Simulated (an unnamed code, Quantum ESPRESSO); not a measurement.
# Band offsets of the InAs/MgSe(110) superlattice, 5 + 5 layers, a = 5.968 Å, part 4 of 7

How do the band edges meet in the InAs/MgSe(110) superlattice, 5 + 5 layers, a = 5.968 Å?

Quantum ESPRESSO 7.5; plane-wave DFT, LDA, GBRV ultrasoft pseudopotentials; cross-check by the unnamed code with PAW datasets.

So far. Step 3 (Self-consistent run of bulk InAs): The run needed 8 iterations to bring the estimated error under 1e-07 Ry. Step 4 (Band structure of bulk InAs): By band count these two levels touch or overlap: there is no gap, and they are no band edges.

### Step 8. Bands along a path of bulk MgSe

Contents of b.bands.in:

```
&control
  prefix = 'b.bands'
  outdir = './out'
  pseudo_dir = './pseudo'
  calculation = 'bands'
/
&system
  ibrav = 0
  nat = 4
  ntyp = 2
  ecutwfc = 40
  ecutrho = 200
  occupations = 'smearing'
  smearing = 'fd'
  degauss = 0.002
  nbnd = 24
/
&electrons
  conv_thr = 1e-07
  mixing_beta = 0.5
  electron_maxstep = 120
/
ATOMIC_SPECIES
  Mg  24.3050  mg_lda_v1.4.uspp.F.UPF
  Se  78.9710  se_lda_v1.uspp.F.UPF
CELL_PARAMETERS angstrom
  5.96800000000000 0.00000000000000 0.00000000000000
  0.00000000000000 4.22001327012132 0.00000000000000
  0.00000000000000 0.00000000000000 4.22001327012132
ATOMIC_POSITIONS crystal
  Mg  0.000000000000 0.000000000000 0.000000000000
  Se  0.250000000000 0.500000000000 0.000000000000
  Mg  0.500000000000 0.500000000000 0.500000000000
  Se  0.750000000000 0.000000000000 0.500000000000
K_POINTS crystal_b
6
  0.0000000000 0.0000000000 0.0000000000 20
  1.0000000000 0.0000000000 0.0000000000 1
  0.0000000000 0.0000000000 0.0000000000 20
  0.5000000000 0.0000000000 0.5000000000 1
  0.0000000000 0.0000000000 0.0000000000 20
  0.0000000000 0.5000000000 0.5000000000 1
```

The run is started by

```bash
$ cp -r out/b.save out/b.bands.save
$ cp out/b.xml out/b.bands.xml
$ OMP_NUM_THREADS=1 mpirun -n 4 pw.x -nk 4 -in b.bands.in > b.bands.out
```

What it wrote:

```text
[banner, memory and clock lines left out]
Program PWSCF v.7.5 starts

          URL

     Atomic positions and unit cell read from directory:
     ./out/b.bands.save/

     Found identity + (  0.5000 -0.5000 -0.5000) symmetry
     This is a supercell, fractional translations are disabled
     Message from routine setup:
     using ibrav=0 with symmetry is DISCOURAGED, use correct ibrav instead

     G-vector sticks info

     bravais-lattice index     =            0
     lattice parameter (alat)  =      11.2779  a.u.
     unit-cell volume          =     717.2211 (a.u.)^3
     number of atoms/cell      =            4
     number of atomic types    =            2
     number of electrons       =        32.00
     number of Kohn-Sham states=           24
     kinetic-energy cutoff     =      40.0000  Ry
     charge density cutoff     =     200.0000  Ry
     Exchange-correlation= SLA  PZ   NOGX NOGC
                           (   1   1   0   0   0   0   0)

     celldm(1)=  11.277886  celldm(2)=   0.000000  celldm(3)=   0.000000
     celldm(4)=   0.000000  celldm(5)=   0.000000  celldm(6)=   0.000000

     crystal axes: (cart. coord. in units of alat)
               a(1) = (   1.000000   0.000000   0.000000 )
               a(2) = (   0.000000   0.707107   0.000000 )
               a(3) = (   0.000000   0.000000   0.707107 )

     reciprocal axes: (cart. coord. in units 2 pi/alat)
               b(1) = (  1.000000  0.000000  0.000000 )
               b(2) = (  0.000000  1.414214  0.000000 )
               b(3) = (  0.000000  0.000000  1.414214 )

     PseudoPot. # 1 for Mg read from file:
     ./pseudo/mg_lda_v1.4.uspp.F.UPF
     Pseudo is Ultrasoft, Zval = 10.0
     Generated by new atomic code, or converted to UPF format
     Using radial grid of  821 points,  7 beta functions with:
                l(1) =   0
                l(2) =   0
                l(3) =   0
                l(4) =   1
                l(5) =   1
                l(6) =   2
                l(7) =   2
     Q(r) pseudized with  8 coefficients,  rinner =    1.200   1.200   1.200
                                                       1.200   1.200

     PseudoPot. # 2 for Se read from file:
     ./pseudo/se_lda_v1.uspp.F.UPF
     Pseudo is Ultrasoft + core correction, Zval =  6.0
     Generated by new atomic code, or converted to UPF format
     Using radial grid of  877 points,  6 beta functions with:
                l(1) =   0
                l(2) =   0
                l(3) =   1
                l(4) =   1
                l(5) =   2
                l(6) =   2
     Q(r) pseudized with  8 coefficients,  rinner =    1.300   1.300   1.300
                                                       1.300   1.300

     atomic species   valence    mass     pseudopotential
     Mg               10.00    24.30500     Mg( 1.00)
     Se                6.00    78.97100     Se( 1.00)

      8 Sym. Ops. (no inversion) found

   Cartesian axes

     site n.     atom                  positions (alat units)
         1        Mg     tau(   1) = (   0.0000000   0.0000000   0.0000000  )
         2        Se     tau(   2) = (   0.2500000   0.3535534   0.0000000  )
         3        Mg     tau(   3) = (   0.5000000   0.3535534   0.3535534  )
         4        Se     tau(   4) = (   0.7500000   0.0000000   0.3535534  )

     number of k points=    63  Fermi-Dirac smearing, width (Ry)=  0.0020
                       cart. coord. in units 2pi/alat
        k(    1) = (   0.0000000   0.0000000   0.0000000), wk =   0.0317460
        k(    2) = (   0.0500000   0.0000000   0.0000000), wk =   0.0317460
        k(    3) = (   0.1000000   0.0000000   0.0000000), wk =   0.0317460
        k(    4) = (   0.1500000   0.0000000   0.0000000), wk =   0.0317460
        k(    5) = (   0.2000000   0.0000000   0.0000000), wk =   0.0317460
        k(    6) = (   0.2500000   0.0000000   0.0000000), wk =   0.0317460
        k(    7) = (   0.3000000   0.0000000   0.0000000), wk =   0.0317460
        k(    8) = (   0.3500000   0.0000000   0.0000000), wk =   0.0317460
        k(    9) = (   0.4000000   0.0000000   0.0000000), wk =   0.0317460
        k(   10) = (   0.4500000   0.0000000   0.0000000), wk =   0.0317460
        k(   11) = (   0.5000000   0.0000000   0.0000000), wk =   0.0317460
        k(   12) = (   0.5500000   0.0000000   0.0000000), wk =   0.0317460
        k(   13) = (   0.6000000   0.0000000   0.0000000), wk =   0.0317460
        k(   14) = (   0.6500000   0.0000000   0.0000000), wk =   0.0317460
        k(   15) = (   0.7000000   0.0000000   0.0000000), wk =   0.0317460
        k(   16) = (   0.7500000   0.0000000   0.0000000), wk =   0.0317460
        k(   17) = (   0.8000000   0.0000000   0.0000000), wk =   0.0317460
        k(   18) = (   0.8500000   0.0000000   0.0000000), wk =   0.0317460
        k(   19) = (   0.9000000   0.0000000   0.0000000), wk =   0.0317460
        k(   20) = (   0.9500000   0.0000000   0.0000000), wk =   0.0317460
        k(   21) = (   1.0000000   0.0000000   0.0000000), wk =   0.0317460
        k(   22) = (   0.0000000   0.0000000   0.0000000), wk =   0.0317460
        k(   23) = (   0.0250000   0.0000000   0.0353553), wk =   0.0317460
        k(   24) = (   0.0500000   0.0000000   0.0707107), wk =   0.0317460
        k(   25) = (   0.0750000   0.0000000   0.1060660), wk =   0.0317460
        k(   26) = (   0.1000000   0.0000000   0.1414214), wk =   0.0317460
        k(   27) = (   0.1250000   0.0000000   0.1767767), wk =   0.0317460
        k(   28) = (   0.1500000   0.0000000   0.2121320), wk =   0.0317460
        k(   29) = (   0.1750000   0.0000000   0.2474874), wk =   0.0317460
        k(   30) = (   0.2000000   0.0000000   0.2828427), wk =   0.0317460
        k(   31) = (   0.2250000   0.0000000   0.3181981), wk =   0.0317460
        k(   32) = (   0.2500000   0.0000000   0.3535534), wk =   0.0317460
        k(   33) = (   0.2750000   0.0000000   0.3889087), wk =   0.0317460
        k(   34) = (   0.3000000   0.0000000   0.4242641), wk =   0.0317460
        k(   35) = (   0.3250000   0.0000000   0.4596194), wk =   0.0317460
        k(   36) = (   0.3500000   0.0000000   0.4949747), wk =   0.0317460
        k(   37) = (   0.3750000   0.0000000   0.5303301), wk =   0.0317460
        k(   38) = (   0.4000000   0.0000000   0.5656854), wk =   0.0317460
        k(   39) = (   0.4250000   0.0000000   0.6010408), wk =   0.0317460
        k(   40) = (   0.4500000   0.0000000   0.6363961), wk =   0.0317460
        k(   41) = (   0.4750000   0.0000000   0.6717514), wk =   0.0317460
        k(   42) = (   0.5000000   0.0000000   0.7071068), wk =   0.0317460
        k(   43) = (   0.0000000   0.0000000   0.0000000), wk =   0.0317460
[...]
k = 0.3500 0.0000 0.4950 (  3055 PWs)   bands (ev):

   -71.0480 -71.0477 -38.4828 -38.4826 -38.4819 -38.4819 -38.4817 -38.4816
    -8.5905  -8.4320  -0.3856  -0.1218   1.6990   2.0883   2.3348   2.3348
     6.6654   7.2976   8.6761   9.6419   9.6419  10.0662  10.1908  10.6879

          k = 0.3750 0.0000 0.5303 (  3047 PWs)   bands (ev):

   -71.0480 -71.0477 -38.4828 -38.4827 -38.4819 -38.4818 -38.4817 -38.4816
    -8.5553  -8.4420  -0.4436  -0.2609   1.8409   2.1383   2.3150   2.3150
     6.6574   7.1688   8.7643   9.5838   9.5838   9.8793  10.3172  10.8064

          k = 0.4000 0.0000 0.5657 (  3036 PWs)   bands (ev):

   -71.0480 -71.0477 -38.4828 -38.4827 -38.4819 -38.4818 -38.4817 -38.4816
    -8.5246  -8.4504  -0.4940  -0.3771   1.9753   2.1821   2.2982   2.2982
     6.6456   7.0084   8.9105   9.5328   9.5328   9.7227  10.4164  10.8379

          k = 0.4250 0.0000 0.6010 (  3050 PWs)   bands (ev):

   -71.0480 -71.0477 -38.4829 -38.4828 -38.4819 -38.4818 -38.4817 -38.4816
    -8.4997  -8.4571  -0.5348  -0.4690   2.0936   2.2182   2.2849   2.2849
     6.6333   6.8524   9.0825   9.4913   9.4913   9.5985  10.4878  10.7917

          k = 0.4500 0.0000 0.6364 (  3042 PWs)   bands (ev):

   -71.0480 -71.0477 -38.4829 -38.4828 -38.4819 -38.4818 -38.4817 -38.4816
    -8.4811  -8.4620  -0.5648  -0.5355   2.1867   2.2451   2.2752   2.2752
     6.6230   6.7252   9.2515   9.4607   9.4607   9.5085  10.5343  10.6999

          k = 0.4750 0.0000 0.6718 (  3048 PWs)   bands (ev):

   -71.0480 -71.0477 -38.4829 -38.4828 -38.4819 -38.4818 -38.4817 -38.4816
    -8.4698  -8.4649  -0.5831  -0.5758   2.2466   2.2617   2.2693   2.2693
     6.6162   6.6425   9.3835   9.4419   9.4419   9.4539  10.5601  10.6081

          k = 0.5000 0.0000 0.7071 (  3076 PWs)   bands (ev):

   -71.0480 -71.0477 -38.4829 -38.4828 -38.4819 -38.4818 -38.4817 -38.4816
    -8.4659  -8.4659  -0.5893  -0.5893   2.2673   2.2673   2.2673   2.2674
     6.6139   6.6139   9.4356   9.4356   9.4356   9.4356  10.5684  10.5684

          k = 0.0000 0.0000 0.0000 (  2995 PWs)   bands (ev):

   -71.0480 -71.0477 -38.4829 -38.4821 -38.4821 -38.4815 -38.4815 -38.4815
    -9.0097  -8.2888  -0.3221   1.5259   1.5259   2.6330   2.6330   2.6330
     4.9674   5.9073   7.3489   9.6039   9.6039   9.6039  12.8678  12.8678

          k = 0.0000 0.0354 0.0354 (  3019 PWs)   bands (ev):

   -71.0480 -71.0477 -38.4829 -38.4821 -38.4821 -38.4815 -38.4815 -38.4815
    -9.0058  -8.2886  -0.3151   1.5101   1.5176   2.5845   2.6242   2.6242
     5.0262   5.9379   7.3805   9.5740   9.6224   9.6224  12.7544  12.8778

          k = 0.0000 0.0707 0.0707 (  3029 PWs)   bands (ev):

   -71.0480 -71.0477 -38.4828 -38.4821 -38.4821 -38.4815 -38.4815 -38.4815
    -8.9941  -8.2883  -0.2943   1.4641   1.4940   2.4521   2.5983   2.5983
     5.1886   6.0281   7.4741   9.4881   9.6773   9.6773  12.4641  12.8097

          k = 0.0000 0.1061 0.1061 (  3037 PWs)   bands (ev):

   -71.0480 -71.0477 -38.4828 -38.4821 -38.4821 -38.4816 -38.4815 -38.4815
    -8.9747  -8.2876  -0.2601   1.3916   1.4582   2.2638   2.5564   2.5564
     5.4250   6.1737   7.6257   9.3560   9.7672   9.7672  12.0829  12.5778

          k = 0.0000 0.1414 0.1414 (  3049 PWs)   bands (ev):

   -71.0480 -71.0477 -38.4828 -38.4821 -38.4821 -38.4816 -38.4816 -38.4815
    -8.9481  -8.2868  -0.2132   1.2981   1.4147   2.0447   2.5006   2.5006
     5.7068   6.3681   7.8299   9.1900   9.8901   9.8901  11.6712  12.1795

          k = 0.0000 0.1768 0.1768 (  3057 PWs)   bands (ev):

   -71.0480 -71.0477 -38.4828 -38.4822 -38.4821 -38.4817 -38.4816 -38.4816
    -8.9147  -8.2860  -0.1550   1.1901   1.3684   1.8120   2.4332   2.4332
     6.0109   6.6026   8.0801   9.0021  10.0431  10.0431  11.2653  11.6742

          k = 0.0000 0.2121 0.2121 (  3053 PWs)   bands (ev):

   -71.0480 -71.0477 -38.4827 -38.4822 -38.4821 -38.4817 -38.4816 -38.4816
    -8.8751  -8.2851  -0.0878   1.0747   1.3239   1.5764   2.3569   2.3569
     6.3168   6.8659   8.3690   8.8029  10.2234  10.2234  10.8910  11.1842

          k = 0.0000 0.2475 0.2475 (  3047 PWs)   bands (ev):

   -71.0480 -71.0477 -38.4827 -38.4822 -38.4821 -38.4818 -38.4816 -38.4816
    -8.8301  -8.2843  -0.0153   0.9602   1.2851   1.3445   2.2744   2.2744
     6.6019   7.1420   8.6022   8.6887  10.4278  10.4279  10.5714  10.7300

          k = 0.0000 0.2828 0.2828 (  3067 PWs)   bands (ev):

   -71.0480 -71.0477 -38.4827 -38.4823 -38.4821 -38.4819 -38.4817 -38.4817
    -8.7805  -8.2837   0.0555   0.8570   1.1206   1.2552   2.1882   2.1882
     6.8370   7.4045   8.4108   9.0284  10.3323  10.3398  10.6535  10.6535

          k = 0.0000 0.3182 0.3182 (  3063 PWs)   bands (ev):

   -71.0480 -71.0477 -38.4827 -38.4823 -38.4822 -38.4819 -38.4817 -38.4817
    -8.7274  -8.2833   0.1114   0.7806   0.9075   1.2364   2.1009   2.1009
     6.9868   7.6080   8.2407   9.3623  10.0596  10.2020  10.3788  10.8975

          k = 0.0000 0.3536 0.3536 (  3063 PWs)   bands (ev):

   -71.0480 -71.0477 -38.4826 -38.4823 -38.4823 -38.4820 -38.4818 -38.4817
    -8.6719  -8.2831   0.1337   0.7074   0.7513   1.2300   2.0147   2.0147
     7.0241   7.6881   8.0991   9.5569   9.9539  10.1719  10.2036  11.1572

          k = 0.0000 0.3889 0.3889 (  3071 PWs)   bands (ev):

   -71.0480 -71.0477 -38.4827 -38.4824 -38.4823 -38.4820 -38.4818 -38.4818
    -8.6153  -8.2833   0.1114   0.5219   0.7806   1.2364   1.9315   1.9315
     6.9556   7.6080   7.9792   9.3623  10.0596  10.3391  10.3789  11.4301

          k = 0.0000 0.4243 0.4243 (  3079 PWs)   bands (ev):

   -71.0480 -71.0477 -38.4827 -38.4824 -38.4822 -38.4820 -38.4818 -38.4818
    -8.5590  -8.2837   0.0555   0.3521   0.8570   1.2552   1.8530   1.8531
     6.8184   7.4045   7.8680   9.0284  10.3398  10.5851  10.7492  11.7138

          k = 0.0000 0.4596 0.4596 (  3080 PWs)   bands (ev):

   -71.0480 -71.0477 -38.4827 -38.4825 -38.4822 -38.4820 -38.4819 -38.4818
    -8.5045  -8.2843  -0.0152   0.1993   0.9602   1.2851   1.7808   1.7808
     6.6506   7.1420   7.7606   8.6887  10.7300  10.9073  11.1480  12.0054

          k = 0.0000 0.4950 0.4950 (  3086 PWs)   bands (ev):

   -71.0480 -71.0477 -38.4828 -38.4826 -38.4822 -38.4820 -38.4819 -38.4818
    -8.4532  -8.2851  -0.0878   0.0644   1.0747   1.3239   1.7159   1.7159
     6.4781   6.8659   7.6595   8.3690  11.1842  11.2748  11.5462  12.3018

          k = 0.0000 0.5303 0.5303 (  3078 PWs)   bands (ev):

   -71.0480 -71.0477 -38.4828 -38.4827 -38.4822 -38.4820 -38.4819 -38.4819
    -8.4066  -8.2860  -0.1550  -0.0515   1.1901   1.3684   1.6594   1.6594
     6.3165   6.6026   7.5687   8.0801  11.6627  11.6742  11.9279  12.5982

          k = 0.0000 0.5657 0.5657 (  3078 PWs)   bands (ev):

   -71.0480 -71.0477 -38.4828 -38.4828 -38.4822 -38.4820 -38.4820 -38.4819
    -8.3662  -8.2868  -0.2132  -0.1478   1.2981   1.4147   1.6122   1.6122
     6.1753   6.3681   7.4914   7.8299  12.0492  12.1795  12.2776  12.8874

          k = 0.0000 0.6010 0.6010 (  3090 PWs)   bands (ev):

   -71.0480 -71.0477 -38.4828 -38.4828 -38.4821 -38.4820 -38.4820 -38.4819
    -8.3332  -8.2876  -0.2601  -0.2235   1.3916   1.4582   1.5748   1.5748
     6.0605   6.1737   7.4298   7.6257  12.4107  12.5778  12.6771  13.1577

          k = 0.0000 0.6364 0.6364 (  3102 PWs)   bands (ev):

   -71.0480 -71.0477 -38.4829 -38.4829 -38.4821 -38.4820 -38.4820 -38.4819
    -8.3088  -8.2883  -0.2943  -0.2781   1.4641   1.4940   1.5477   1.5477
     5.9761   6.0281   7.3851   7.4741  12.7173  12.8097  13.1315  13.3894

          k = 0.0000 0.6718 0.6718 (  3092 PWs)   bands (ev):

   -71.0480 -71.0477 -38.4829 -38.4829 -38.4821 -38.4820 -38.4820 -38.4819
    -8.2938  -8.2886  -0.3151  -0.3111   1.5101   1.5176   1.5314   1.5314
     5.9246   5.9379   7.3579   7.3805  12.9297  12.9565  13.4770  13.5526

          k = 0.0000 0.7071 0.7071 (  3048 PWs)   bands (ev):

   -71.0480 -71.0477 -38.4829 -38.4829 -38.4821 -38.4820 -38.4820 -38.4819
    -8.2888  -8.2888  -0.3221  -0.3221   1.5259   1.5259   1.5259   1.5259
     5.9073   5.9073   7.3489   7.3489  13.0068  13.0068  13.6127  13.6127

     XML data file, pseudopotentials, collected wavefunctions

```

Read from the output:

* valence top, on the run's zero: 2.633 eV
* conduction bottom, on the run's zero: 4.967 eV
* gap by band count: 2.334 eV

Band numbers count within the set of bands kept for display; the cell holds two formula units, so the X point along 001 folds onto the zone centre. The electronic bands at the labelled points (eV, zero at the Fermi level, which the smearing puts inside the gap; v1 is the highest filled band, c1 the lowest empty one):

```csv
point,v4,v3,v2,v1,c1,c2,c3,c4
L,-1.27,-1.27,-1.27,-1.27,3.08,3.08,5.90,5.90
halfway,-2.31,-1.67,-1.10,-1.10,3.02,3.55,5.29,6.06
Γ,-2.01,-0.90,-0.90,-0.90,1.43,2.37,3.82,6.07
halfway,-2.78,-2.30,-1.52,-1.52,3.49,4.16,4.57,6.02
X,-2.01,-2.01,-2.01,-2.01,2.37,2.37,3.82,3.82
```

### Step 9. Electrostatic potential of bulk MgSe

Contents of b.pot.in:

```
&inputpp
  prefix = 'b'
  outdir = './out'
  filplot = 'b.pot.dat'
  plot_num = 11
/
```

The run is started by

```bash
$ OMP_NUM_THREADS=1 mpirun -n 4 pp.x -in b.pot.in > b.pot.out
```

### Step 10. Planar and running averages of bulk MgSe

Contents of b.avg.in:

```
1
b.pot.dat
1.0
40
3
7.9746693228
```

The run is started by

```bash
$ OMP_NUM_THREADS=1 average.x < b.avg.in > b.avg.out
```

This step gave:

```
average.x's running mean over the crystal, on the run's own zero                  : 1.072 eV
mean potential by an exact Fourier window over the crystal, on the run's own zero : 1.072 eV
```

[end of part 4 of 7]

[Logs are printed without paths, hosts, clocks, repeated set-up lines and the standing remarks that a program may print on its own settings, such as how far it seeks lower states.]

[Hosts, paths, dates, database ids (printed as entryN), source tags and the programs' standing remarks are cut or masked in the printed files.]

[Maps of the electrostatic potential energy from the unnamed code leave out the sawtooth potential of an applied field or a dipole correction, so their vacuum need not be flat; planar profiles and work functions include it.]
